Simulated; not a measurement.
## Quasiparticle gap of SrCl2 (fluorite (111) film, 1 layers)

How far does one-shot GW move the LDA gap of SrCl2 (fluorite (111) film, 1 layers)?

Main program and level: unnamed code; LDA, then G0W0 on it, plane waves, PAW.

**1. Starting point**

The cell holds 3 atoms: 2 Cl and 1 Sr. Its edges and angles: a = 4.933 Å, b = 4.933 Å, c = 31.200 Å, α = 90.0°, β = 90.0°, γ = 120.0°. It derives from SrCl2. Vacuum lies along c.

The start is a generated structure, not a measured one. The default PAW set here is soft_2. Its files were made with PBE. The Coulomb interaction is cut off across the vacuum.

**2. Relaxation**

The structure is relaxed first.

This step: DFT, LDA, plane waves, PAW.

input.yaml

```yaml
crystal:
  lattice:
    - [4.9332718803, 0.0, 0.0]
    - [-2.4666359402, 4.2723387721, 0.0]
    - [0.0, 0.0, 31.2]
  atoms:
    - { symbol: Cl, position: [0.6666666667, 0.3333333333, 0.467724362] }
    - { symbol: Sr, position: [0.0, 0.0, 0.5] }
    - { symbol: Cl, position: [0.3333333333, 0.6666666667, 0.532275638] }
  periodic: [true, true, false]
kpoints:
  mp_grid: { grid: [6, 6, 1] }
hamiltonian:
  xc: lda
scf:
  occupations: { method: fermi_dirac, width: 0.02 }
relax:
  f_tol: 0.02
  max_steps: 100
```

On the command line:

```
> dft run input.yaml --threads 4 --pin off --max-ram 17510MiB --backend cpu --events-out ev --progress --plain --runs-dir out
```

Numbers of over 12 decimals in the logs are rounded to 6 here.

What it wrote:

```text
Engine: dft, aarch64-unknown-linux-gnu
Pseudopotentials: kind: paw
Pseudopotential: Cl, paw, valence charge 7, recommended cutoff 420 eV (normal), Cl.paw
Pseudopotential: Sr, paw, valence charge 10, recommended cutoff 420 eV (normal), Sr.paw
Functional definition: SPW92
  exchange = slater_x
  correlation = pw_c
Crystal: 3 atoms, lattice volume = 657.590 Å³
Basis set: ecut = 420 eV, 12867 PW (Γ)
Bands: 16, of which v1, the nominal top of the filled ones, is band 12 counted from 1 (11 counted from 0)
Symmetry: 12 space group operations
Space group: P-3m1 (ITA 164), of the structure as read, at distance tolerance 8.7e-5 Å
k-points: 7 of 36
Non-local potential: Cl, projectors of the file, l = 0: 2, l = 1: 2, l = 2: 2
Non-local potential: Sr, projectors of the file, l = 0: 3, l = 1: 2, l = 2: 2
PAW form: soft (Blöchl's): semilocal exchange-correlation on the pseudo side does not see the compensation charge
PAW frozen core: Cl, regenerated for the run's functional, and the local potential with it (the file was generated under x = pbe(κ = 0.804, μ = 0.219515), c = pbe(β = 0.066725))
PAW frozen core: Sr, regenerated for the run's functional, and the local potential with it (the file was generated under x = pbe(κ = 0.804, μ = 0.219515), c = pbe(β = 0.066725))
PAW one-centre angular grid: Cl, 110 points (default); XC on 64 Gauss nodes
PAW one-centre angular grid: Sr, 110 points (default); XC on 64 Gauss nodes
Initial density: superposition of atomic densities (neutral atoms: chi_scale 0, normalization atom), corrected by the library's trained network
Initial wavefunctions: pseudopotential atomic-orbital guess
Functional: x = slater, c = lda
SCF iter   1: F=—  HF=-5539.172746 eV  |F-HF|=—  |Δ(HF+E_count)|=         —  Δρ=2.09e-3  dr2=3.04e-2  ethr=1.77e-3  ⟨swp⟩=21.3  Hψ=1372  notcnv=0
preconditioner: auto → Resta (q_TF=auto, 1.571 Å⁻¹)  ε∞=1.3  [insulator: Δε(μ)=4.668 eV  Ē_g=13.022 eV  σ=0.020 eV  W_gap=1.00  n_scr=44 (ndim 8)  ℏωp=6.8 eV  f_vac=0.820  D(μ)=0.00/eV (n_scr^D=0)  ε∞_Penn≈1.3  vacuum switching on, ρ_ref=1.2e-2 e/Å³]
SCF iter   2: F=—  HF=-5539.165648 eV  |F-HF|=—  |Δ(HF+E_count)|=   7.10e-3  Δρ=9.35e-4  dr2=2.69e-3  ethr=1.27e-4  ⟨swp⟩=4.9  Hψ=336  notcnv=0
SCF iter   3: F=—  HF=-5539.165304 eV  |F-HF|=—  |Δ(HF+E_count)|=   3.44e-4  Δρ=3.19e-4  dr2=4.40e-4  ethr=1.12e-5  ⟨swp⟩=3.1  Hψ=218  notcnv=0
iter 4 did not close the SCF: its close was put off for the readings that it lacked (scf_convergence_deferred on its scf_iter line)
SCF iter   4: F=-5539.165343 eV  HF=-5539.165343 eV  |F-HF|=6.19e-7  |Δ(HF+E_count)|=   3.86e-5  Δρ=3.18e-5  dr2=4.29e-6  ethr=1.83e-6  ⟨swp⟩=2.9  Hψ=194  notcnv=0
iter 5 did not close the SCF: its close was put off for the readings that it lacked (scf_convergence_deferred on its scf_iter line)
SCF iter   5: F=-5539.165344 eV  HF=-5539.165344 eV  |F-HF|=2.59e-7  |Δ(HF+E_count)|=   1.69e-6  Δρ=7.95e-6  dr2=1.86e-7  ethr=1.79e-8  ⟨swp⟩=3.4  Hψ=246  notcnv=0
SCF iter   6: F=-5539.165345 eV  HF=-5539.165345 eV  |F-HF|=1.19e-8  |Δ(HF+E_count)|=   3.00e-7  Δρ=1.78e-6  dr2=2.75e-8  ethr=7.74e-10  ⟨swp⟩=3.0  Hψ=475  notcnv=0
SCF 1 converged in 6 iterations: F = -5539.165345 eV  dr2 = 2.75e-8
  greatest PAW one-centre occupation: 0.986 electrons in one spin orbital (limit 2), on the Sr atom at site 1 (counted from 0), in its partial waves of l = 0
relax step   1: F+E_penalty+E_count = -5539.16534451 eV  Δ(F+E_penalty+E_count) = +0.000e0 eV  max|allowed force component| = 6.798e-2 eV/Å  Δτ_max = 0.0000 Å  (6 SCF iters, dr2 threshold 1.00e-5 eV, accepted)
[...]
relax step   2: F+E_penalty+E_count = -5539.16746664 eV  Δ(F+E_penalty+E_count) = -2.122e-3 eV  max|allowed force component| = 2.014e-2 eV/Å  Δτ_max = 0.0241 Å  (5 SCF iters, accepted)
[...]
relax step   3: F+E_penalty+E_count = -5539.16766903 eV  Δ(F+E_penalty+E_count) = -2.024e-4 eV  max|allowed force component| = 2.989e-4 eV/Å  Δτ_max = 0.0102 Å  (4 SCF iters, accepted)
SCF converged after 4 iterations
Free energy (F): -5539.167669 eV
Harris-Foulkes:  -5539.167669 eV  (|F-HF|=1.90e-9)
Internal energy: -5539.167669 eV  (E = F + TS)
E sigma→0 (E₀):  -5539.167669 eV
Fermi energy:    -4.781502 eV
--- Per-component energies (eV) ---
  E_band       = -386.967858
  E_kinetic    = 564.685089
  E_local      = -17888.689842  (includes V_loc(G=0)·N_el)
  E_nonlocal   = 266.096878
  E_hartree    = 8556.965306
  E_xc         = -382.181034
  E_vxc        = -403.135296  (∫ρ·V_xc dr)
  E_paw        = -3847.572342  (= ΣΔE_a)
  E_vpaw       = -39.852919  (= ΣTr[D̂ρ^β])
  E_aug_tail   = 0.000197  (compensation charges beyond the density's cutoff)
  E_ewald      = 7190.852960
  E_core_change = 0.675119  (= ΣΔE_core)
  E_smearing   = -0.000000  (= −TS)
  E_closure    = 0.000000  (closes the sum)
  Σ components = -5539.167669   (vs F -5539.167669, Δ=0.00e0)
--- Forces (eV/Å), atoms counted from 1 ---
  atom   1  Cl    -0.00000000     0.00000000    -0.00029887
  atom   2  Sr     0.00000000     0.00000000     0.00000000
  atom   3  Cl     0.00000000    -0.00000000     0.00029887
  max |Σ_I F_I| component: 1.16e-18 eV/Å
--- Relaxed structure (3 steps of the walk, 3 accepted, 0 SCFs on fresh bases) ---
  F+E_penalty+E_count = -5539.16766903 eV   max|allowed force component| = 2.989e-4 eV/Å
  cell:  # Å, volume = 657.5902 Å³
    - [4.933272, 2.886745966544188e-11, 0.0]
    - [-2.466636, 4.272339, 0.0]
    - [0.0, 0.0, 31.2]
  atoms:
    - { symbol: Cl, position: [0.666667, 0.333333, 0.468824] }
    - { symbol: Sr, position: [0, 0, 0.500000] }
    - { symbol: Cl, position: [0.333333, 0.666667, 0.531176] }
```

It took 3 s on 4 threads of Arm Neoverse V1, shared host; peak memory 0.69 GiB.

Relaxation path:

```csv
step,energy less that of the first step (eV),largest force component (eV/Å)
1,0.0000,0.0680
2,-0.0021,0.0201
3,-0.0023,0.0003
```

Forces are held to the 12 operations that the run works with; a distortion that breaks them can't arise in this run.

The atoms that moved most (Å):

```csv
atom,dx,dy,dz,length
Cl3,0.000,0.000,-0.034,0.034
Cl1,0.000,0.000,0.034,0.034
```

Final coordinates:

```xyz
3
Lattice="4.9333 0.0000 0.0000 -2.4666 4.2723 0.0000 0.0000 0.0000 31.2000" Properties=species:S:1:pos:R:3
Cl    2.4666    1.4241   14.6273
Sr    0.0000    0.0000   15.6000
Cl    0.0000    2.8482   16.5727
```

**3. Bands along the symmetry lines**

Levels along a band path and on the mesh show where this functional puts the band edges.

The cell differs from the one that the last finished run ended in (c 31.200 → 27.100 Å).

input.yaml

```yaml
crystal:
  lattice:
    - [4.9332718803, 0.0, 0.0]
    - [-2.4666359402, 4.2723387721, 0.0]
    - [0.0, 0.0, 27.1]
  atoms:
    - { symbol: Cl, position: [0.6666666667, 0.3333333333, 0.4641068307] }
    - { symbol: Sr, position: [0.0, 0.0, 0.5] }
    - { symbol: Cl, position: [0.3333333333, 0.6666666667, 0.5358931693] }
  periodic: [true, true, false]
kpoints:
  mp_grid: { grid: [6, 6, 1] }
  band_path:
    path:
      - [0, 0, 0]
      - [0.5, 0, 0]
      - [0.3333333333333, 0.3333333333333, 0]
      - [0, 0, 0]
    npoints: 10
hamiltonian:
  xc: lda
scf:
  occupations: { method: fermi_dirac, width: 0.02 }
  n_extra_bands: 5
output:
  eigenvalues: true
  forces: true
  stress: true
  write_density: true
  write_potential: true
  elf: true
  volumetric_format: npy
```

What it wrote:

```text
[...]
Crystal: 3 atoms, lattice volume = 571.176 Å³
Basis set: ecut = 420 eV, 11149 PW (Γ)
Bands: 17, of which v1, the nominal top of the filled ones, is band 12 counted from 1 (11 counted from 0)
Symmetry: 12 space group operations
[...]
k-points: 7 of 36
[...]
SCF iter   1: F=—  HF=-5539.173933 eV  |F-HF|=—  |Δ(HF+E_count)|=         —  Δρ=2.22e-3  dr2=2.82e-2  ethr=1.77e-3  ⟨swp⟩=16.9  Hψ=1424  notcnv=0
[...]
SCF iter   6: F=-5539.167646 eV  HF=-5539.167646 eV  |F-HF|=4.50e-9  |Δ(HF+E_count)|=   1.40e-7  Δρ=1.69e-6  dr2=1.15e-8  ethr=4.17e-10  ⟨swp⟩=23.9  Hψ=1376  notcnv=0
SCF 1 converged in 6 iterations: F = -5539.167646 eV  dr2 = 1.15e-8
[...]
NSCF: frozen V_eff on 31 k-points
WARN: The output density's exchange-correlation potential varies sharply where the density is thin. Do not read a vacuum level from v_tot or v_xc, or from such a field of the output density. On a cell that repeats whose density bears no net charge and no dipole along the vacuum's axis use v_es (v_loc + v_h of the components); under efield.dipole_correction with no amplitude use v_es + v_field, which holds any externa [...]
SCF converged after 6 iterations
Free energy (F): -5539.167646 eV
[...]
Internal energy: -5539.167646 eV  (E = F + TS)
E sigma→0 (E₀):  -5539.167646 eV
Fermi energy:    -4.781404 eV
[...]
--- Forces (eV/Å), atoms counted from 1 ---
  atom   1  Cl    -0.00000000     0.00000000    -0.00033439
  atom   2  Sr    -0.00000000     0.00000000     0.00000000
  atom   3  Cl     0.00000000     0.00000000     0.00033439
  max |Σ_I F_I| component: 2.31e-18 eV/Å
--- 2D stress c σ (N/m, compression-positive) ---
       -2.746924       0.000000       0.000000
        0.000000      -2.746924       0.000000
        0.000000       0.000000       0.000000
  P = ½ c Tr σ = -2.7469 N/m
--- Band table (eV; the first three rows and the last of 7) ---
  k-point 0: bands = [... 8 lower, -8.1079, -7.4512, -7.4009, -7.4009, -2.4296, -0.9473 (-0.9473°), -0.9473 (-0.9473°), -0.7983, ... 1 higher]
  k-point 1: bands = [... 8 lower, -8.2434, -7.4696, -7.4636, -7.3605, -2.0741, -0.9275 (-0.9274°), -0.7887 (-0.7886°), -0.7251, ... 1 higher]
  k-point 2: bands = [... 8 lower, -8.3330, -7.6319, -7.4177, -7.2211, -1.4770, -1.0738 (-1.0738°), -0.4733 (-0.4732°), -0.4251, ... 1 higher]
  k-point 6: bands = [... 8 lower, -8.4487, -7.4010, -7.2839, -7.2839, -1.3144, -0.7137, -0.7137, 0.1459, ... 1 higher]
  ° read free of the cell's end (the report's vacuum.weakly_bound_levels)
```

Wall time 3.8 s (4 threads); peak memory 0.68 GiB.

This step gave:

```
filled bands                    : 12
gap                             : 4.744 eV
valence top at                  : M
conduction bottom at            : Γ
least direct gap                : 4.971 eV
cell height                     : 27.1 Å
thickness between outer atoms   : 1.945 Å
ionisation potential (top face) : 7.173 eV
electron affinity (top face)    : 2.430 eV
```

Over mesh and path the gap is 4.744 eV, from k = (0.500, 0.000, 0.000) to k = Γ. The least direct gap found is 4.971 eV, at k = Γ. The program's warnings for this run: xc potential rough in thin density.

Electronic bands along the path, in eV, zero at the top of the highest nominally filled band:

```csv
point,band 9,band 10,band 11,band 12,band 13,band 14,band 15,band 16
Γ,-0.93,-0.28,-0.23,-0.23,4.74,6.23,6.23,6.37
halfway,-1.17,-0.37,-0.28,-0.11,5.41,6.20,6.54,6.56
M,-1.09,-0.57,-0.19,0.00,5.91,5.98,6.84,7.28
halfway,-1.18,-0.41,-0.13,-0.04,5.89,6.18,6.63,7.27
K,-1.28,-0.23,-0.11,-0.11,5.86,6.46,6.46,7.32
halfway,-1.22,-0.36,-0.29,-0.07,5.55,6.29,6.46,6.67
Γ,-0.93,-0.28,-0.23,-0.23,4.74,6.23,6.23,6.37
```

Electrostatic potential energy in the ca plane at fractional y = 0.000, with atoms of Sr within 0.2 Å of it. With pseudopotentials it is smooth inside the atoms' cores, unlike the true potential.

Values in eV, 7 rows by 16 columns, each cell a mean:
```
  0   0   0   0   0   0  -2 -12 -30 -21  -4  -1   0   0   0   0
  0   0   0   0   0   0  -1  -4 -12  -8  -2   0   0   0   0   0
  0   0   0   0   0   0   0  -1  -2  -2   0   0   0   0   0   0
  0   0   0   0   0   0   0  -1  -1  -1   0   0   0   0   0   0
  0   0   0   0   0   0   0  -2  -3  -2  -1   0   0   0   0   0
  0   0   0   0   0   0  -1  -6 -19 -11  -2  -1   0   0   0   0
  0   0   0   0   0   0  -2 -13 -31 -23  -4  -1   0   0   0   0
```
Columns run along c (16.0 Å, from fractional 0.19 to 0.78 of the cell; values clipped at the 3rd and 97th percentile), rows up along a (4.9 Å). Atoms in or near the plane, at fractional coordinates: Sr at (0.50, 0.00).

Valence density in the ca plane at fractional y = 0.000, with atoms of Sr within 0.2 Å of it. It is the smooth field of the valence electrons, not physical close to the nuclei.

Ten steps, logarithmic in the rise over the least value, from '0' (0.0 e/Å³) to '9' (2.5 e/Å³), each cell a mean:
```
00000000000000000001479999731000000000000000
00000000000000000001358998520000000000000000
00000000000000000001235665311000000000000000
00000000000000000011223333221000000000000000
00000000000000000012232222322100000000000000
00000000000000000012333333332100000000000000
00000000000000000012333333332100000000000000
00000000000000000012333223322100000000000000
00000000000000000011222222221100000000000000
00000000000000000001224443211000000000000000
00000000000000000001247886420000000000000000
00000000000000000001369999631000000000000000
00000000000000000001479999731000000000000000
```
Columns run along c (16.0 Å, from fractional 0.19 to 0.78 of the cell), rows up along a (4.9 Å). Atoms in or near the plane, at fractional coordinates: Sr at (0.50, 0.00).

**4. One-shot GW**

G0W0 replaces the xc potential by a self-energy built once from the orbitals of the start. Levels are corrected in the window of bands that the input names, at points of the mesh.

This step: G0W0 on LDA, plane waves, PAW.

input.yaml, the sections that differ from step 3:

```yaml
kpoints:
  mp_grid: { grid: [3, 3, 1] }
scf:
  occupations: { method: fixed }
  convergence: { dr2_threshold: 1.0e-10 }
gw:
  n_empty_bands: 679
  ecut_chi: 65.0
  qp_bands: [v2, c2]
  qp_kpoints: band_edges
  screening: { model: contour_deformation }
# crystal, hamiltonian: as in step 3
# output: removed
```

What it wrote:

```text
[...]
Crystal: 3 atoms, lattice volume = 571.176 Å³
Basis set: ecut = 420 eV, 11149 PW (Γ)
Bands: 16, of which v1, the nominal top of the filled ones, is band 12 counted from 1 (11 counted from 0)
Symmetry: 12 space group operations
[...]
k-points: 3 of 9
[...]
SCF iter   1: F=—  HF=-5539.175707 eV  |F-HF|=—  |Δ(HF+E_count)|=         —  Δρ=2.26e-3  dr2=3.16e-2  ethr=1.77e-3  ⟨swp⟩=8.0  Hψ=343  notcnv=0  defer=6
[...]
SCF iter   9: F=-5539.166584 eV  HF=-5539.166584 eV  |F-HF|=8.19e-12  |Δ(HF+E_count)|=  8.73e-11  Δρ=1.33e-8  dr2=7.29e-13  ethr=1.00e-12  ⟨swp⟩=23.7  Hψ=447  notcnv=0
SCF 1 converged in 9 iterations: F = -5539.166584 eV  dr2 = 7.29e-13
[...]
G₀W₀ screening: q 1/3
[... further progress lines ...]
[...]
SCF converged after 9 iterations
Free energy (F): -5539.166584 eV
[...]
Internal energy: -5539.166584 eV  (E = F + TS)
E sigma→0 (E₀):  -5539.166584 eV
Fermi energy:    -7.219505 eV
[...]
--- Band table (eV) ---
  k-point 0: bands = [... 8 lower, -8.1065, -7.4498, -7.3990, -7.3990, -2.4284, -0.9462, -0.9462, -0.7972]
  k-point 1: bands = [... 8 lower, -8.3314, -7.6301, -7.4161, -7.2195, -1.4759, -1.0726 (-1.0726°), -0.4721, -0.4240]
  k-point 2: bands = [... 8 lower, -8.4470, -7.3991, -7.2823, -7.2823, -1.3134, -0.7125, -0.7125, 0.1471]
  ° read free of the cell's end (the report's vacuum.weakly_bound_levels)
--- G₀W₀: contour deformation, 5 samples at zero and on the imaginary axis and 1 off it, 9 q-points, 679 empty bands' worth ---
  eigenvalues of the whole cell's RPA ε∞ on this k-mesh (on a slab, of 1 + 4πα/V) = 1.0984, 1.3043, 1.3043; static W/v taken at q = 0 is 0.831100
  gw.qp_kpoints: band_edges: 3 of 3 stored k-points solved, in 1 pass; an edge of the gap read off the rows below is read off those points alone
    ik  band        ε_KS         Σx   Σc(E_QP)       V_xc       Z   E_QP_lin       E_QP  E_QP is
     0    11     -7.3990   -20.7563     2.3410   -16.5892  0.8060    -9.2721    -9.2251  root
     0    12     -7.3990   -20.7563     2.3410   -16.5892  0.8060    -9.2721    -9.2251  root
     0    13     -2.4284    -3.2150    -2.3519    -7.0258  0.8841    -0.9498    -0.9695  root
     0    14     -0.9462    -5.5177    -3.3004   -11.0228  0.8514     1.3224     1.2585  root
     1    11     -7.4161   -20.1153     2.3649   -15.8852  0.8038    -9.3340    -9.2813  root
     1    12     -7.2195   -20.3772     2.3638   -16.1654  0.8045    -9.1177    -9.0675  root
     1    13     -1.4759    -3.8804    -2.5540    -8.1377  0.8719     0.2608     0.2273  root
     1    14     -1.0726    -5.3372    -2.9935   -10.3661  0.8565     1.0134     0.9628  root
     2    11     -7.2823   -20.3950     2.3662   -16.1863  0.8034    -9.1755    -9.1249  root
     2    12     -7.2823   -20.3950     2.3662   -16.1863  0.8034    -9.1755    -9.1249  root
     2    13     -1.3134    -4.0251    -2.8071    -8.7318  0.8660     0.6318     0.5861  root
     2    14     -0.7125    -5.3995    -3.1182   -10.5733  0.8525     1.3981     1.3431  root
```

Elapsed: 1.9 min, on 4 threads; peak memory 4.3 GiB.

This step gave:

| Property | Result |
| --- | --- |
| bands summed | 691 |
| plane waves in the screening matrix | 689 |
| q-points in the mesh | 9 |
| G0W0 gap over the corrected points | 8.098 eV |
| k of the valence top | 0, 0.3333, 0 |
| k of the conduction bottom | 0, 0, 0 |
| starting gap on the mesh | 4.791 eV |
| Z at the valence top | 0.8045 |
| Z at the conduction bottom | 0.8841 |
| least direct G0W0 gap over the corrected points | 8.256 eV |

Over all 3 irreducible mesh points the G0W0 gap is 8.098 eV, from k = (0.000, 0.333, 0.000) to k = Γ. The LDA gap of this run on the mesh is 4.791 eV. The two states that bound the G0W0 gap lie that far apart at the start, so the correction of the gap is 8.098 − 4.791 = +3.307 eV. The start of this run differs from the step before in mesh (6×6×1 and 3×3×1).

Labels follow the order of the start: v1 is the top filled band, c1 the lowest empty one; levels that stay degenerate share a row, the window can cut a multiplet, doubted levels are not marked in this list, bands outside the window were not corrected, and the list may be a part of the corrected levels. Levels before and after the correction, in eV, zero at the valence-band top of each column:

```csv
,conduction bottom,valence top
Kohn-Sham,4.79,0.00
G0W0,8.10,0.00
```

```csv
,level,occupation,energy (eV)
Kohn-Sham,Γ v2-v1,2,-0.180
Kohn-Sham,Γ c1,0,4.791
Kohn-Sham,Γ c2,0,6.273
Kohn-Sham,(0 0.333 0) v2,2,-0.197
Kohn-Sham,(0 0.333 0) v1,2,0.000
Kohn-Sham,(0 0.333 0) c1,0,5.744
Kohn-Sham,(0 0.333 0) c2,0,6.147
G0W0,Γ v2-v1,2,-0.158
G0W0,Γ c1,0,8.098
G0W0,Γ c2,0,10.326
G0W0,(0 0.333 0) v2,2,-0.214
G0W0,(0 0.333 0) v1,2,0.000
G0W0,(0 0.333 0) c1,0,9.295
G0W0,(0 0.333 0) c2,0,10.030
```

The parts of the quasiparticle energy for the two states that bound the G0W0 gap, in eV on the run's own scale (QP = start + Σx + Σc − Vxc, with Σc at the quasiparticle energy):

```csv
edge,k,band,start,Σx,Σc,Vxc,Z,QP
valence top,"(0.000, 0.333, 0.000)",12,−7.220,−20.377,2.364,−16.165,0.804,−9.068
conduction bottom,Γ,13,−2.428,−3.215,−2.352,−7.026,0.884,−0.970
```

(Continued in part 2 of 2.)

[Paths, hosts, dates, memory and timing lines, banners, echoed tables and standing remarks are left out of the program output.]

[Logs are printed without paths, hosts, clocks, repeated set-up lines and the standing remarks that a program may print on its own settings, such as how far it seeks lower states.]

[Runs of the session that timed out or met a known fault of the program may be left out.]

[Cells called generated may have been cut or substituted from an entry of the Crystallography Open Database or the Materials Project.]

[Hosts, paths, dates, database ids (printed as entryN), source tags and the programs' standing remarks are cut or masked in the printed files.]
